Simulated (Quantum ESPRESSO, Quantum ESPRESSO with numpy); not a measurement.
# Carriers in KNaF2 (invented, alpha-NaFeO2 type), part 7 of 7

How do electrons and holes move in KNaF2 (invented, alpha-NaFeO2 type)? Find the band edges, their curvature and the transport coefficients against doping.

Quantum ESPRESSO 7.5; DFT PBEsol, scalar-relativistic, plane waves, GBRV ultrasoft pseudopotentials.

So far. Step 6 (Bands along a path): On this path the gap is direct, 6.07 eV, with the valence top at Γ and the conduction bottom at Γ. Step 9 (Effective masses): The refined gap is 6.066 eV, within a few meV of the value on the ground-state mesh.

## (10) Boltzmann transport at constant relaxation time

The bands are interpolated by star functions and summed on a fine mesh. With rigid bands and one relaxation time τ, the Seebeck coefficient is free of τ and the conductivities scale with it.

This step: DFT PBEsol, scalar-relativistic, plane waves, GBRV ultrasoft pseudopotentials (Quantum ESPRESSO with numpy post-processing).

Numbers from this step:

```yaml
hole_density_of_states_mass_at_300_k: 7.58 m_e, all valleys
electron_density_of_states_mass_at_300_k: 0.543 m_e, all valleys; rough where light
gap_used: 6.066 eV
```

Rigid bands, constant relaxation time; rows that the mesh does not resolve are left out; y agrees with x. Transport, by row, the first 40 of 48 rows:

```csv
T (K),"doping (cm^-3, + holes)",mu - E_VBM (eV),S x (uV/K),S z (uV/K),sigma/tau x (1/(Ω m s)),sigma/tau z (1/(Ω m s)),kappa_e/tau x (W/(m K s)),kappa_e/tau z (W/(m K s)),S² sigma/tau x (W/(m K² s)),S² sigma/tau z (W/(m K² s)),"R_H, B along z (cm³/C)",Lorenz number (1e-8 V²/K²),conductivity mass (m_e),minority/majority carriers,mean S with tau ~ 1/DOS (uV/K)
300,-1.00e21,6.685,-18.1,-16.8,4.52e19,4.28e19,3.31e14,3.11e14,1.47e10,1.21e10,-0.00625,2.44,0.635,2.60e-113,-8.9
300,-3.00e20,6.354,-37.5,-37.6,1.45e19,1.39e19,1.04e14,9.94e13,2.04e10,1.96e10,-0.0208,2.38,0.59,3.10e-107,-23.4
300,-1.00e20,6.205,-73.5,-73.4,5.04e18,4.83e18,3.40e13,3.26e13,2.73e10,2.60e10,-0.0625,2.25,0.567,3.00e-104,-48
300,-3.00e19,6.121,-140.5,-141.6,1.56e18,1.48e18,9.52e12,9.06e12,3.07e10,2.97e10,-0.208,2.04,0.552,2.60e-102,-103.1
300,-1.00e19,6.075,-221.5,-222.6,5.22e17,4.96e17,3.02e12,2.87e12,2.56e10,2.46e10,-0.625,1.93,0.549,4.50e-101,-178.5
300,-3.00e18,6.038,-319.9,-321.1,1.57e17,1.49e17,8.84e11,8.41e11,1.61e10,1.53e10,-2.09,1.88,0.547,6.40e-100,-274.2
300,-1.00e18,6.008,-413,-414.2,5.24e16,4.96e16,2.92e11,2.78e11,8.95e9,8.52e9,-6.26,1.86,0.547,6.20e-99,-366.4
300,-1.00e17,5.947,-610.7,-611.9,5.25e15,4.96e15,2.91e10,2.77e10,1.96e9,1.86e9,-62.6,1.85,0.547,6.40e-97,-563.7
300,1.00e17,0.2214,1030,1022,3.89e14,5.40e14,2.81e9,4.67e9,4.13e8,5.64e8,75.2,2.6,6.41,6.40e-97,860.1
300,1.00e18,0.1619,831.8,823.9,3.89e15,5.40e15,2.81e10,4.67e10,2.69e9,3.67e9,7.52,2.6,6.41,6.40e-99,661.7
300,3.00e18,0.1334,737.2,729.3,1.17e16,1.62e16,8.43e10,1.40e11,6.34e9,8.61e9,2.51,2.6,6.41,7.20e-100,567.2
300,1.00e19,0.1023,633.7,626,3.89e16,5.39e16,2.81e11,4.66e11,1.56e10,2.11e10,0.752,2.6,6.42,6.40e-101,463.8
300,3.00e19,0.0737,539.6,532.6,1.16e17,1.61e17,8.39e11,1.39e12,3.39e10,4.57e10,0.251,2.59,6.44,7.10e-102,370.1
300,1.00e20,0.042,438.1,433.1,3.86e17,5.30e17,2.76e12,4.51e12,7.42e10,9.94e10,0.0757,2.57,6.49,6.30e-103,269.8
300,3.00e20,0.0122,349,348.9,1.14e18,1.54e18,8.02e12,1.27e13,1.39e11,1.88e11,0.0256,2.5,6.62,6.60e-104,184.3
300,1.00e21,-0.023,260.2,269.4,3.66e18,4.84e18,2.44e13,3.57e13,2.48e11,3.51e11,0.00799,2.31,6.95,5.10e-105,106.8
600,-1.00e21,6.681,-35,-33.7,4.51e19,4.25e19,6.45e14,6.06e14,5.53e10,4.83e10,-0.00624,2.38,0.636,2.60e-56,-18.6
600,-3.00e20,6.347,-73.2,-72.9,1.44e19,1.38e19,1.95e14,1.86e14,7.73e10,7.36e10,-0.0208,2.25,0.594,5.50e-53,-47.2
600,-1.00e20,6.19,-132.1,-132.2,4.98e18,4.77e18,6.18e13,5.91e13,8.69e10,8.34e10,-0.0625,2.07,0.574,3.50e-51,-94.9
600,-3.00e19,6.087,-218.8,-219.2,1.52e18,1.46e18,1.77e13,1.68e13,7.28e10,6.99e10,-0.208,1.93,0.564,8.40e-50,-174
600,-1.00e19,6.018,-307.9,-308.6,5.10e17,4.87e17,5.76e12,5.49e12,4.84e10,4.64e10,-0.625,1.88,0.561,9.60e-49,-260.4
600,-3.00e18,5.952,-409.7,-410.4,1.53e17,1.46e17,1.71e12,1.63e12,2.57e10,2.47e10,-2.08,1.86,0.56,1.20e-47,-361.1
600,-1.00e18,5.893,-503.8,-504.5,5.12e16,4.88e16,5.70e11,5.43e11,1.30e10,1.24e10,-6.25,1.86,0.559,1.10e-46,-454.9
600,-1.00e17,5.774,-701.9,-702.7,5.12e15,4.88e15,5.69e10,5.42e10,2.52e9,2.41e9,-62.5,1.85,0.559,1.10e-44,-652.9
600,1.00e17,0.5397,1146,1150,2.71e14,3.83e14,2.11e9,2.89e9,3.56e8,5.06e8,83.8,1.28,9.13,1.10e-44,1030
600,1.00e18,0.4206,947.5,951.4,2.71e15,3.83e15,2.11e10,2.89e10,2.44e9,3.46e9,8.38,1.28,9.13,1.10e-46,831.2
600,3.00e18,0.3638,852.9,856.7,8.14e15,1.15e16,6.31e10,8.66e10,5.92e9,8.43e9,2.79,1.28,9.13,1.20e-47,736.5
600,1.00e19,0.3015,749.1,753,2.71e16,3.83e16,2.10e11,2.89e11,1.52e10,2.17e10,0.838,1.28,9.13,1.10e-48,632.9
600,3.00e19,0.2447,654.5,658.4,8.14e16,1.15e17,6.31e11,8.65e11,3.49e10,4.97e10,0.279,1.28,9.14,1.20e-49,538.4
600,1.00e20,0.1823,550.9,554.8,2.71e17,3.82e17,2.10e12,2.87e12,8.22e10,1.18e11,0.0838,1.28,9.15,1.10e-50,435.4
600,3.00e20,0.125,456.8,460.7,8.10e17,1.14e18,6.25e12,8.54e12,1.69e11,2.42e11,0.028,1.27,9.18,1.20e-51,342.9
600,1.00e21,0.0612,354.6,358.7,2.66e18,3.76e18,2.04e13,2.76e13,3.35e11,4.84e11,0.00839,1.25,9.3,1.00e-52,246.3
900,-1.00e21,6.675,-51.9,-50.5,4.49e19,4.22e19,9.34e14,8.80e14,1.21e11,1.08e11,-0.00624,2.31,0.64,3.50e-37,-28.6
900,-3.00e20,6.334,-104.6,-104,1.43e19,1.37e19,2.76e14,2.62e14,1.57e11,1.48e11,-0.0208,2.13,0.598,9.40e-35,-70.9
900,-1.00e20,6.163,-175.7,-175.5,4.91e18,4.70e18,8.78e13,8.36e13,1.52e11,1.45e11,-0.0625,1.98,0.582,2.60e-33,-133.2
900,-3.00e19,6.036,-269.3,-269.4,1.49e18,1.43e18,2.56e13,2.43e13,1.08e11,1.04e11,-0.208,1.9,0.574,4.40e-32,-221.9
900,-1.00e19,5.941,-360.9,-361,5.00e17,4.78e17,8.42e12,8.01e12,6.51e10,6.23e10,-0.625,1.87,0.572,4.50e-31,-311.7
900,-3.00e18,5.844,-463.5,-463.7,1.50e17,1.44e17,2.52e12,2.39e12,3.23e10,3.09e10,-2.08,1.86,0.571,5.20e-30,-413.8
900,-1.00e18,5.758,-557.8,-558,5.01e16,4.79e16,8.38e11,7.96e11,1.56e10,1.49e10,-6.25,1.85,0.571,4.80e-29,-507.9
900,-1.00e17,5.579,-756.1,-756.3,5.01e15,4.79e15,8.37e10,7.96e10,2.86e9,2.74e9,-62.5,1.85,0.571,4.80e-27,-706.1
```

Mean of the diagonal. Table of Seebeck coefficient by p-type doping:

```csv
p-type doping (cm^-3),300 K (μV/K),600 K (μV/K),900 K (μV/K)
1.0e17,1028,1147,1185
1.0e18,829,949,986
3.0e18,735,854,892
1.0e19,631,750,788
3.0e19,537,656,693
1.0e20,436,552,590
3.0e20,349,458,495
1.0e21,263,356,391
```

The density of states has structure finer than the step of the table below, so its rows give means over 0.25 eV, whole bins alone (the curve runs from -1.5 to 7.54 eV). Peaks (eV: height): -1.020: 13.3, -0.180: 25.2.

The density of states by energy, zero at the valence-band maximum; means over each step:

```csv
energy (eV),density of states (states/eV/cell)
-1.25,0.764
-1.00,7.95
-0.75,6.06
-0.50,11.5
-0.25,18.8
0.00,2.93
0.25,0
0.50,0
0.75,0
1.00,0
1.25,0
1.50,0
1.75,0
2.00,0
2.25,0
2.50,0
2.75,0
3.00,0
3.25,0
3.50,0
3.75,0
4.00,0
4.25,0
4.50,0
4.75,0
5.00,0
5.25,0
5.50,0
5.75,0
6.00,0.00671
6.25,0.0747
6.50,0.127
6.75,0.172
7.00,0.219
7.25,0.267
```

Settings: bands on 12×12×12 points, 1087 star functions (5 a point), sums on 81×81×81; no shift of the gap.

The thermal density-of-states mass of electrons, 0.54 mₑ, agrees with 0.54 mₑ from the curvature and the valley count.

## (11) What came out

```json
{
 "gap": "6.066 eV, direct",
 "valence-band maximum": "Γ",
 "conduction-band minimum": "Γ",
 "electron masses (mₑ)": "0.533, 0.535, 0.557",
 "hole masses (mₑ)": "1.26, 4.84, 4.84",
 "Seebeck coefficient at 300 K, n-type 1e19 cm⁻³ (x, y, z)": "-222, -222, -223 µV/K",
 "Seebeck coefficient at 300 K, p-type 1e19 cm⁻³ (x, y, z)": "634, 634, 626 µV/K"
}
```

**Reading.** KNaF2 (invented, alpha-NaFeO2 type) has a direct gap of 6.07 eV at this level, from Γ to Γ, with conductivity masses of 0.54 mₑ (from the curvature) for electrons and 2.5 mₑ for holes. The conduction valley is nearly isotropic. At 1e20 cm⁻³ and 300 K the power factor over τ is larger for holes, by a factor of 3.1; equal relaxation times are assumed, which favours heavy bands. Between 1e17 and 1e18 cm⁻³ the Seebeck coefficient of holes falls by 198 µV/K, the (k/e) ln 10 = 198 µV/K a decade of a non-degenerate gas. At 300 K and 1e18 cm⁻³ the holes give a Lorenz number of 2.60e-8 V²/K², against 1.86e-8 for one parabolic band: non-parabolic or further bands raise it, and so does an edge that the interpolation resolves poorly, so the value is rough. Holes this heavy tend to trap themselves as small polarons, for which band transport fails. Holes in wide-gap halides tend to trap themselves and hop, and such crystals are hard to dope, so the p-type rows are formal. Semilocal functionals usually give gaps that are too small, and light masses that are too light along with them. The structure was built on a prototype and is not known to exist; its stability against other structures was not tested.

Measured cost of this study's runs, whether or not they are used above (Quantum ESPRESSO's pw.x, PBEsol, KNaF2, 4 atoms, cutoff 45 Ry), all on 4 MPI ranks of Intel Xeon Platinum 8375C at 2.90GHz (Ice Lake), shared host:

| run | k-mesh | dense mesh | runs | wall time |
| --- | --- | --- | --- | --- |
| SCF | 6×6×6 | – | 2 | 12 to 16 s each |
| cell relaxation | 6×6×6 | – | 1 | 2.9 min |
| states at fixed density | 12×12×12 | 12×12×12 | 1 | 60 s |
| bands at fixed density | – | – | 4 | 7.9 to 53 s each |

Each time is that of one step. Some steps read the files of earlier runs, which need not all be listed here.

[Launcher and loader lines and one remark on files are left out of these logs.]

[Logs are printed without paths, hosts, clocks, repeated set-up lines and the standing remarks that a program may print on its own settings, such as how far it seeks lower states.]

[Hosts, paths, dates, database ids (printed as entryN), source tags and the programs' standing remarks are cut or masked in the printed files.]
